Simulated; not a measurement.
# ZnS (6H polytype, cell built by hand): band edges, effective masses and transport

Wanted: the gap, valleys, effective masses and constant-relaxation-time transport of ZnS (6H polytype, cell built by hand).

Method: DFT r2SCAN, scalar-relativistic, plane waves, PAW; PAW set soft_1.

### Step 1. The structure

Symmetry: P6_3mc, No. 186, hexagonal system. The conventional cell has a = 3.823 Å, b = 3.823 Å, c = 18.729 Å, α = 90.00°, β = 90.00°, γ = 120.00°. Nearest to Zn lie 4 S at 2.34 Å. Zn has 4 S at 2.34 Å nearest. Nearest to S lie 4 Zn at 2.34 Å. Nearest to S lie 4 Zn at 2.34 Å. Farther neighbours and most contacts between anions are not listed.

### Step 2. A first look on a coarse mesh

A cheap first run: it tells metal from semiconductor and sets the mesh and the occupations of what follows.

File input.yaml:

```yaml
crystal:
  lattice:
    - [3.823, 0.0, 0.0]
    - [-1.9115, 3.310815, 0.0]
    - [0.0, 0.0, 18.728799]
  atoms:
    - { symbol: Zn, position: [0.0, 0.0, 0.0] }
    - { symbol: Zn, position: [0.333333, 0.666667, 0.166667] }
    - { symbol: Zn, position: [0.666667, 0.333333, 0.333333] }
    - { symbol: Zn, position: [0.0, 0.0, 0.5] }
    - { symbol: Zn, position: [0.666667, 0.333333, 0.666667] }
    - { symbol: Zn, position: [0.333333, 0.666667, 0.833333] }
    - { symbol: S, position: [0.0, 0.0, 0.125] }
    - { symbol: S, position: [0.333333, 0.666667, 0.291667] }
    - { symbol: S, position: [0.666667, 0.333333, 0.458333] }
    - { symbol: S, position: [0.0, 0.0, 0.625] }
    - { symbol: S, position: [0.666667, 0.333333, 0.791667] }
    - { symbol: S, position: [0.333333, 0.666667, 0.958333] }
kpoints:
  mp_grid: { grid: [6, 6, 1] }
hamiltonian:
  xc: r2scan
  pseudopotentials: { kind: paw, paw: { folder: soft_1 } }
scf:
  occupations: { method: gaussian, width: 0.1 }
output:
  forces: true
  stress: true
  eigenvalues: true
```

Run with:

```sh
dft run input.yaml --threads 4 --pin off --max-ram 10240MiB --backend cpu --events-out ev --progress --plain --runs-dir out
```

Numbers of over 12 decimals in the logs are rounded to 6 here.

The program printed:

```text
Warning: the atoms were moved onto the symmetric positions of the space group found under crystal.symmetry.tolerance 1.0e-5 (fractional; no operation is sought that the atoms, as they stand in a round, miss by more than twice it, and no atom is moved by as much as it), and the run uses the moved positions. Before a round's move an operation carried an atom to 3.82e-6 Å from where it should land, the largest such dist [...]
Engine: dft, x86_64-unknown-linux-gnu
Pseudopotentials: kind: paw
Pseudopotential: Zn, paw, valence charge 12, recommended cutoff 500 eV (meta_gga), soft_1/Zn.paw
Pseudopotential: S, paw, valence charge 6, recommended cutoff 500 eV (meta_gga), soft_1/S.paw
Functional definition: r2SCAN
  parameter k0 = 0.174
  parameter k1 = 0.065
  parameter a1 = 4.9479
  exchange = r2scan_x(k0 = k0, k1 = k1, a1 = a1)
  correlation = r2scan_c
Crystal: 12 atoms, lattice volume = 237.055 Å³
Basis set: ecut = 500 eV, 5943 PW (Γ), exchange–correlation on 120×120×576 points (64 copies of the dense FFT grid, shifted against one another)
Bands: 66, of which v1, the nominal top of the filled ones, is band 54 counted from 1 (53 counted from 0)
Symmetry: 12 space group operations
Space group: P63mc (ITA 186), of the structure as read, at distance tolerance 6.2e-5 Å
k-points: 7 of 36
Non-local potential: Zn, projectors of the file, l = 0: 2, l = 1: 2, l = 2: 3, l = 3: 1
Non-local potential: S, projectors of the file, l = 0: 2, l = 1: 2, l = 2: 1
PAW form: soft (Blöchl's): semilocal exchange-correlation on the pseudo side does not see the compensation charge
PAW frozen core: Zn, regenerated for the run's functional (the file was generated under x = pbe(κ = 0.804, μ = 0.219515), c = pbe(β = 0.066725))
PAW frozen core: S, regenerated for the run's functional (the file was generated under x = pbe(κ = 0.804, μ = 0.219515), c = pbe(β = 0.066725))
PAW one-centre angular grid: Zn, 590 points (default); XC on 160 Gauss nodes
PAW one-centre angular grid: S, 302 points (default); XC on 160 Gauss nodes
Initial density: superposition of atomic densities (chi_scale 0.1, normalization cell, long waves kept (reshape's long-wave potential 0.00 eV rms))
Initial wavefunctions: pseudopotential atomic-orbital guess
Functional: x = r2scan, c = r2scan; τ floored in thin density (d = 2e-4 eV/Å³)
SCF iter   1: F=—  HF=-25401.003453 eV  |F-HF|=—  |Δ(HF+E_count)|=         —  Δρ=5.33e-2  dr2=3.55e0  dr2_τ=8.30e-2  ethr=3.10e-3  ⟨swp⟩=11.7  Hψ=2517  notcnv=0
preconditioner: auto → Resta (q_TF=auto, 2.393 Å⁻¹)  ε∞=5.6  [insulator: Δε(μ)=2.764 eV  Ē_g=11.750 eV  σ=0.100 eV  W_gap=1.00  n_scr=68 (ndim 8)  ℏωp=25.1 eV  f_vac=0.002  D(μ)=0.00/eV (n_scr^D=0)  ε∞_Penn≈5.6]
SCF iter   2: F=—  HF=-25400.655946 eV  |F-HF|=—  |Δ(HF+E_count)|=   3.48e-1  Δρ=1.81e-2  dr2=6.04e-1  dr2_τ=9.11e-3  ethr=3.10e-3  ⟨swp⟩=2.0  Hψ=920  notcnv=0  defer=32
SCF iter   3: F=—  HF=-25400.688088 eV  |F-HF|=—  |Δ(HF+E_count)|=   3.21e-2  Δρ=1.28e-2  dr2=2.56e-1  dr2_τ=2.53e-3  ethr=5.59e-4  ⟨swp⟩=2.0  Hψ=893  notcnv=0  defer=17
automatic band count: iteration 3 solves 63 bands in place of 66: the levels show a gap, and the empty bands left out lie too high to hold charge; the band table lists the bands solved (type scf.n_extra_bands for more)
SCF iter   4: F=—  HF=-25400.684684 eV  |F-HF|=—  |Δ(HF+E_count)|=   3.40e-3  Δρ=3.51e-3  dr2=1.85e-2  dr2_τ=2.10e-4  ethr=2.37e-4  ⟨swp⟩=2.1  Hψ=807  notcnv=0  defer=10
automatic band count: iteration 4 solves 62 bands in place of 63: the levels show a gap, and the empty bands left out lie too high to hold charge; the band table lists the bands solved (type scf.n_extra_bands for more)
SCF iter   5: F=—  HF=-25400.688859 eV  |F-HF|=—  |Δ(HF+E_count)|=   4.18e-3  Δρ=8.59e-4  dr2=1.01e-3  dr2_τ=8.81e-5  ethr=1.71e-5  ⟨swp⟩=3.0  Hψ=1061  notcnv=0  defer=10
SCF iter   6: F=—  HF=-25400.689104 eV  |F-HF|=—  |Δ(HF+E_count)|=   2.45e-4  Δρ=3.74e-4  dr2=2.19e-4  dr2_τ=2.26e-6  ethr=9.32e-7  ⟨swp⟩=2.0  Hψ=748  notcnv=0  defer=10
SCF iter   7: F=—  HF=-25400.689189 eV  |F-HF|=—  |Δ(HF+E_count)|=   8.50e-5  Δρ=1.73e-4  dr2=3.58e-5  dr2_τ=3.46e-7  ethr=2.03e-7  ⟨swp⟩=2.0  Hψ=728  notcnv=0  defer=10
SCF iter   8: F=—  HF=-25400.689032 eV  |F-HF|=—  |Δ(HF+E_count)|=   1.57e-4  Δρ=7.17e-5  dr2=5.32e-6  dr2_τ=7.18e-8  ethr=3.32e-8  ⟨swp⟩=2.0  Hψ=752  notcnv=0  defer=10
SCF iter   9: F=—  HF=-25400.689036 eV  |F-HF|=—  |Δ(HF+E_count)|=   3.18e-6  Δρ=1.06e-5  dr2=1.96e-7  dr2_τ=3.33e-9  ethr=4.93e-9  ⟨swp⟩=2.0  Hψ=687  notcnv=0  defer=10
SCF iter  10: F=-25400.689036 eV  HF=-25400.689036 eV  |F-HF|=3.74e-9  |Δ(HF+E_count)|=   1.44e-7  Δρ=2.41e-6  dr2=1.52e-8  dr2_τ=1.00e-9  ethr=9.26e-11  ⟨swp⟩=11.7  Hψ=2240  notcnv=0
SCF 1 converged in 10 iterations: F = -25400.689036 eV  dr2 = 1.52e-8
  greatest PAW one-centre occupation: 0.983 electrons in one spin orbital (limit 2), on the Zn atom at site 3 (counted from 0), in its partial waves of l = 2
SCF converged after 10 iterations
Free energy (F): -25400.689036 eV
Harris-Foulkes:  -25400.689036 eV  (|F-HF|=3.74e-9)
Internal energy: -25400.689036 eV  (E = F + TS)
E sigma→0 (E₀):  -25400.689036 eV
Fermi energy:    6.821541 eV
--- Per-component energies (eV) ---
  E_band       = -18.862259
  E_kinetic    = 1509.258584
  E_local      = -13659.407691  (includes V_loc(G=0)·N_el)
  E_nonlocal   = 5165.216387
  E_hartree    = 5222.970103
  E_xc         = -922.728254
  E_vxc        = -841.493679  (∫ρ·V_xc dr)
  E_paw        = -15200.541136  (= ΣΔE_a)
  E_vpaw       = -2679.204418  (= ΣTr[D̂ρ^β])
  E_aug_tail   = 0.000427  (compensation charges beyond the density's cutoff)
  E_vtau       = 40.831455  (kinetic-family band-sum trace: ∫τ·v_τ [+ j·A + Jᵃ·Aᵃ] dr)
  E_ewald      = -7513.703156
  E_core_change = -1.754301  (= ΣΔE_core)
  E_smearing   = -0.000000  (= −TS)
  E_closure    = -0.000000  (closes the sum)
  Σ components = -25400.689036   (vs F -25400.689036, Δ=0.00e0)
--- Forces (eV/Å), atoms counted from 1 ---
  atom   1  Zn     0.00000000     0.00000000    -0.00601384
  atom   2  Zn     0.00000000    -0.00000000     0.00726312
  atom   3  Zn     0.00000000    -0.00000000    -0.00284961
  atom   4  Zn     0.00000000    -0.00000000    -0.00601384
  atom   5  Zn     0.00000000     0.00000000     0.00726312
  atom   6  Zn     0.00000000     0.00000000    -0.00284961
  atom   7  S      0.00000000     0.00000000     0.02794662
  atom   8  S     -0.00000000     0.00000000    -0.00012055
  atom   9  S      0.00000000     0.00000000    -0.02622524
  atom  10  S      0.00000000    -0.00000000     0.02794662
  atom  11  S     -0.00000000    -0.00000000    -0.00012055
  atom  12  S      0.00000000    -0.00000000    -0.02622524
  max |Σ_I F_I| component: 1.00e-6 eV/Å
--- Stress (GPa, compression-positive) ---
       -0.696082       0.000000       0.000000
        0.000000      -0.696082      -0.000000
        0.000000      -0.000000      -0.564691
  P = ⅓ Tr σ = -0.6523 GPa (-6.523 kbar)
--- Band table (eV; the first three rows and the last of 7) ---
  k-point 0: bands = [... 50 lower, 5.2345, 5.4574, 5.4780, 5.4780, 8.1625, 9.1721, 9.2249, 9.3009, ... 4 higher]
  k-point 1: bands = [... 50 lower, 4.9483, 4.9557, 5.2276, 5.2536, 9.2517, 9.9375, 10.1009, 10.1677, ... 4 higher]
  k-point 2: bands = [... 50 lower, 4.4325, 4.4391, 4.6981, 4.8038, 9.4724, 9.5580, 9.9813, 10.0125, ... 4 higher]
  k-point 6: bands = [... 50 lower, 3.5569, 3.9122, 3.9679, 3.9679, 10.3024, 10.3024, 10.3149, 11.2640, ... 4 higher]
```

Elapsed: 39 s, on 4 threads of Intel Xeon at 2.50GHz (Skylake/Cascade Lake), shared host; peak memory 1 GiB.

A gap read on the k-mesh alone can miss the band edges.

Numbers from this step:

| Property | Result |
| --- | --- |
| free energy | -25400.6890 eV |
| pressure | -0.6523 GPa |
| energy per atom | -2116.7241 eV |
| volume per atom | 19.75 Å³/atom |
| VBM k | 0, 0, 0 |
| CBM k | 0, 0, 0 |
| gap on the ground-state mesh | 2.685 eV |
| direct gap on the ground-state mesh | 2.685 eV |

The cell starts near rest (-0.7 GPa), and the mesh shows a gap of 2.68 eV.

### Step 3. Relaxation

Gaps and masses hang on the geometry, which is therefore relaxed at this level first.

Changes to input.yaml since step 2:

```diff
@@ -24,3 +24,3 @@
 scf:
-  occupations: { method: gaussian, width: 0.1 }
+  occupations: { method: gaussian, width: 0.02 }
 output:
@@ -29 +29,10 @@
   eigenvalues: true
+  write_density: true
+  write_potential: true
+  elf: true
+  volumetric_format: npy
+relax:
+  adjacent_minimum: "off"
+  f_tol: 0.005
+  max_steps: 80
+  cell: { stress_tol: 0.05 }
```

The program printed:

```text
[...]
Crystal: 12 atoms, lattice volume = 237.055 Å³
Basis set: ecut = 500 eV, 5943 PW (Γ), exchange–correlation on 120×120×576 points (64 copies of the dense FFT grid, shifted against one another)
Bands: 66, of which v1, the nominal top of the filled ones, is band 54 counted from 1 (53 counted from 0)
Symmetry: 12 space group operations
[...]
k-points: 7 of 36
[...]
SCF iter   1: F=—  HF=-25401.003984 eV  |F-HF|=—  |Δ(HF+E_count)|=         —  Δρ=5.33e-2  dr2=3.54e0  dr2_τ=8.28e-2  ethr=3.10e-3  ⟨swp⟩=9.9  Hψ=2381  notcnv=0  defer=2
[...]
SCF iter  10: F=-25400.689036 eV  HF=-25400.689036 eV  |F-HF|=1.49e-10  |Δ(HF+E_count)|=   9.92e-8  Δρ=1.98e-6  dr2=1.16e-8  dr2_τ=8.16e-10  ethr=9.26e-11  ⟨swp⟩=19.3  Hψ=4394  notcnv=0
SCF 1 converged in 10 iterations: F = -25400.689036 eV  dr2 = 1.16e-8
[...]
relax step   1: F+E_penalty+E_count = -25400.68903570 eV  Δ(F+E_penalty+E_count) = +0.000e0 eV  max|allowed force component| = 2.794e-2 eV/Å  Δτ_max = 0.0000 Å  P = -0.652 GPa  Ω = 237.055 Å³  (10 SCF iters, dr2 threshold 1.00e-7 eV, accepted)
Crystal: 12 atoms, lattice volume = 235.786 Å³
Basis set: ecut = 500 eV, 5931 PW (Γ), exchange–correlation on 120×120×576 points (64 copies of the dense FFT grid, shifted against one another)
[...]
iter 1 solved again at ethr=2.54e-7 eV; its pass at ethr=3.10e-3 eV (dr2=2.74e-4 eV) is discarded
[...]
SCF iter   5: F=-25400.693260 eV  HF=-25400.693260 eV  |F-HF|=9.55e-8  |Δ(HF+E_count)|=   3.72e-6  Δρ=2.20e-5  dr2=1.16e-6  dr2_τ=3.01e-8  ethr=1.11e-9  ⟨swp⟩=12.9  Hψ=4424  notcnv=0
SCF 2 converged in 5 iterations: F = -25400.693260 eV  dr2 = 1.16e-6
[...]
relax step   2: F+E_penalty+E_count = -25400.69326016 eV  Δ(F+E_penalty+E_count) = -4.224e-3 eV  max|allowed force component| = 8.174e-3 eV/Å  Δτ_max = 0.0031 Å  P = -0.244 GPa  Ω = 235.786 Å³  energy of the carried Pulay correction = +4.209e-4 eV  (5 SCF iters, dr2 threshold 1.20e-6 eV, accepted)
Crystal: 12 atoms, lattice volume = 235.033 Å³
Basis set: ecut = 500 eV, 5895 PW (Γ), exchange–correlation on 120×120×576 points (64 copies of the dense FFT grid, shifted against one another)
[...]
SCF iter   6: F=-25400.694086 eV  HF=-25400.694086 eV  |F-HF|=2.36e-8  |Δ(HF+E_count)|=   8.34e-9  Δρ=6.00e-6  dr2=8.34e-8  dr2_τ=1.21e-9  ethr=1.43e-10  ⟨swp⟩=10.0  Hψ=3937  notcnv=0
SCF 3 converged in 6 iterations: F = -25400.694086 eV  dr2 = 8.34e-8
relax step   3: F+E_penalty+E_count = -25400.69408600 eV  Δ(F+E_penalty+E_count) = -8.258e-4 eV  max|allowed force component| = 1.599e-3 eV/Å  Δτ_max = 0.0007 Å  P = +0.005 GPa  Ω = 235.033 Å³  energy of the carried Pulay correction = +6.716e-4 eV  (6 SCF iters, dr2 threshold 1.54e-7 eV, accepted)
[...]
SCF iter   6: F=-25400.693457 eV  HF=-25400.693457 eV  |F-HF|=6.55e-11  |Δ(HF+E_count)|=  1.09e-10  Δρ=1.86e-7  dr2=5.30e-11  dr2_τ=7.20e-13  ethr=1.00e-12  ⟨swp⟩=10.9  Hψ=3043  notcnv=0
SCF 4 converged in 6 iterations: F = -25400.693457 eV  dr2 = 5.30e-11
relax step   4: F+E_penalty+E_count = -25400.69345703 eV  Δ(F+E_penalty+E_count) = +6.290e-4 eV  max|allowed force component| = 1.567e-3 eV/Å  Δτ_max = 0.0000 Å  P = +0.002 GPa  Ω = 235.033 Å³  stress off target by 7.47e-3 GPa  SCF on the basis re-selected at this cell (its energy is not comparable with the rows above)  (6 SCF iters)
basis re-selected at this cell: Δ(F+E_penalty+E_count) = +6.290e-4 eV, ΔP = -0.003 GPa vs the last step (what re-selecting the basis moved, of the pressure what is left beyond the Pulay correction that the steps carried, after the strain that the cell walked since its last selection, with what the two solves' SCF thresholds leave and, on support functions, any second-order correction that the steps lacked; it is no m [...]
SCF converged after 6 iterations
Free energy (F): -25400.693457 eV
[...]
Internal energy: -25400.693457 eV  (E = F + TS)
E sigma→0 (E₀):  -25400.693457 eV
Fermi energy:    6.952981 eV
[...]
--- Forces (eV/Å), atoms counted from 1 ---
  atom   1  Zn    -0.00000000     0.00000000    -0.00156722
  atom   2  Zn    -0.00000000    -0.00000000     0.00006039
  atom   3  Zn     0.00000000    -0.00000000    -0.00036177
  atom   4  Zn    -0.00000000    -0.00000000    -0.00156722
  atom   5  Zn    -0.00000000     0.00000000     0.00006039
  atom   6  Zn    -0.00000000     0.00000000    -0.00036177
  atom   7  S      0.00000000     0.00000000     0.00150053
  atom   8  S     -0.00000000     0.00000000     0.00006383
  atom   9  S     -0.00000000     0.00000000     0.00030348
  atom  10  S     -0.00000000    -0.00000000     0.00150053
  atom  11  S      0.00000000    -0.00000000     0.00006383
  atom  12  S      0.00000000    -0.00000000     0.00030348
  max |Σ_I F_I| component: 1.52e-6 eV/Å
--- Stress (GPa, compression-positive) ---
       -0.000398       0.000000       0.000000
        0.000000      -0.000398       0.000000
        0.000000       0.000000       0.007470
  P = ⅓ Tr σ = 0.0022 GPa (0.022 kbar)
--- Band table (eV; the first three rows and the last of 7) ---
  k-point 0: bands = [... 50 lower, 5.3457, 5.5646, 5.5923, 5.5923, 8.3136, 9.3165, 9.3712, 9.4451, ... 8 higher]
  k-point 1: bands = [... 50 lower, 5.0554, 5.0623, 5.3319, 5.3643, 9.3991, 10.0862, 10.2488, 10.3113, ... 8 higher]
  k-point 2: bands = [... 50 lower, 4.5328, 4.5374, 4.7949, 4.9077, 9.5895, 9.6736, 10.0958, 10.1312, ... 8 higher]
  k-point 6: bands = [... 50 lower, 3.6389, 3.9979, 4.0535, 4.0535, 10.4042, 10.4042, 10.4115, 11.3741, ... 8 higher]
--- Relaxed structure (3 steps of the walk, 3 accepted, 1 SCFs on fresh bases) ---
  F+E_penalty+E_count = -25400.69345703 eV   max|allowed force component| = 1.567e-3 eV/Å   (the final SCF, on the basis selected at the relaxed cell)
  cell:  # Å, volume = 235.0332 Å³
    - [3.810452, 0.0, 0]
    - [-1.905226, 3.299948, -3.2287302252738567e-19]
    - [0, -1.826445703872797e-18, 18.691563]
  atoms:
    - { symbol: Zn, position: [0, 0, 3.4542223254588e-5] }
    - { symbol: Zn, position: [0.333333, 0.666667, 0.166812] }
    - { symbol: Zn, position: [0.666667, 0.333333, 0.333275] }
    - { symbol: Zn, position: [0, 0, 0.500035] }
    - { symbol: Zn, position: [0.666667, 0.333333, 0.666812] }
    - { symbol: Zn, position: [0.333333, 0.666667, 0.833275] }
    - { symbol: S, position: [0, 0, 0.125103] }
    - { symbol: S, position: [0.333333, 0.666667, 0.291644] }
    - { symbol: S, position: [0.666667, 0.333333, 0.458131] }
    - { symbol: S, position: [0, 0, 0.625103] }
    - { symbol: S, position: [0.666667, 0.333333, 0.791644] }
    - { symbol: S, position: [0.333333, 0.666667, 0.958131] }
```

It took 2.5 min on 4 threads; peak memory 1.1 GiB.

Step by step:

```tsv
step	energy less that of the first step (eV)	largest force component (eV/Å)	pressure (GPa)	volume (Å³)
1	0.0000	0.0279	-0.65	237.06
2	-0.0042	0.0082	-0.24	235.79
3	-0.0050	0.0016	0.00	235.03
4*	-0.0044	0.0016	0.00	235.03
```

Relaxation steps marked * repeat the geometry before them on a plane-wave basis chosen anew for their cell, so energy and pressure can jump there.

The run keeps the 12 symmetry operations that it works with, so distortions that break them were not tested.

```tsv
conventional cell, symmetrised	before	after	change
a (Å)	3.823	3.810	-0.3 %
b (Å)	3.823	3.810	-0.3 %
c (Å)	18.729	18.692	-0.2 %
volume (Å³/atom)	19.75	19.59	-0.9 %
```

Numbers from this step:

```
free energy                         : -25400.6935 eV
pressure                            : 0.002225 GPa
energy per atom                     : -2116.7245 eV
volume per atom                     : 19.59 Å³/atom
gap on the ground-state mesh        : 2.721 eV
direct gap on the ground-state mesh : 2.721 eV
```

Valence density in the ac plane at fractional y = 0.000, with atoms of Zn and S within 0.2 Å of it. It is the smooth field of the valence electrons, not physical close to the nuclei.

Ten steps, logarithmic in the rise over the least value, from '_' (0 e/Å³) to '@' (20 e/Å³), each cell a mean:
```
%%**--::..............::==##
..______............________
____________________________
__________..........________
________..::::::::....______
__________..........________
____________________________
::::....................::::
::------::..........::------
------::..________....::----
::::::..______________..::::
@@%%==::..________....::++%%
%%**--::..............::==##
..______............________
____________________________
__________..........________
________..::::::::....______
__________..........________
____________________________
::::....................::::
::------::..........::------
------::..________....::----
::::::..______________..::::
@@%%==::..________....::++%%
```
Columns run along a (3.8 Å), rows up along c (18.7 Å). Atoms in or near the plane, at fractional coordinates: Zn at (0.00, 0.00), Zn at (0.00, 0.50), S at (0.00, 0.13), S at (0.00, 0.63).

ELF in the ac plane at fractional y = 0.000, with atoms of Zn and S within 0.2 Å of it. It is the smooth field of the valence electrons, not physical close to the nuclei.

Ten even steps from '0' (0.01) to '9' (0.84), each cell a mean:
```
00124788863110
11124677764211
00001122211000
00012222221100
00135677764200
00024678763100
10001222210000
77753111124677
24998411258983
67997310158986
55432000012445
00011234321100
00124788863110
11124677764211
00001122211000
00012222221100
00135677764200
00024678763100
10001222210000
77753111124677
24998411258983
67997310158986
55432000012445
00011234321100
```
Columns run along a (3.8 Å), rows up along c (18.7 Å). Atoms in or near the plane, at fractional coordinates: Zn at (0.00, 0.00), Zn at (0.00, 0.50), S at (0.00, 0.13), S at (0.00, 0.63).

Electrostatic potential energy in the ac plane at fractional y = 0.000, with atoms of Zn and S within 0.2 Å of it. With pseudopotentials it is smooth inside the atoms' cores, unlike the true potential.

Ten even steps from '0' (-38 eV) to '9' (11 eV), each cell a mean:
```
11478999998631
89999999999999
99999999999999
99999998999999
99999888899999
99999999999999
99999999999999
78899998999988
11378999998611
22479999999732
67899999999987
00268999998510
11478999998631
89999999999999
99999999999999
99999998999999
99999888899999
99999999999999
99999999999999
78899998999988
11378999998611
22479999999732
67899999999987
00268999998510
```
Columns run along a (3.8 Å; values clipped at the 3rd and 97th percentile), rows up along c (18.7 Å). Atoms in or near the plane, at fractional coordinates: Zn at (0.00, 0.00), Zn at (0.00, 0.50), S at (0.00, 0.13), S at (0.00, 0.63).

(Continued in part 2 of 2.)

[Launcher and loader lines and one remark on files are left out of these logs.]

[Logs are printed without paths, hosts, clocks, repeated set-up lines and the standing remarks that a program may print on its own settings, such as how far it seeks lower states.]

[Hosts, paths, dates, database ids (printed as entryN), source tags and the programs' standing remarks are cut or masked in the printed files.]
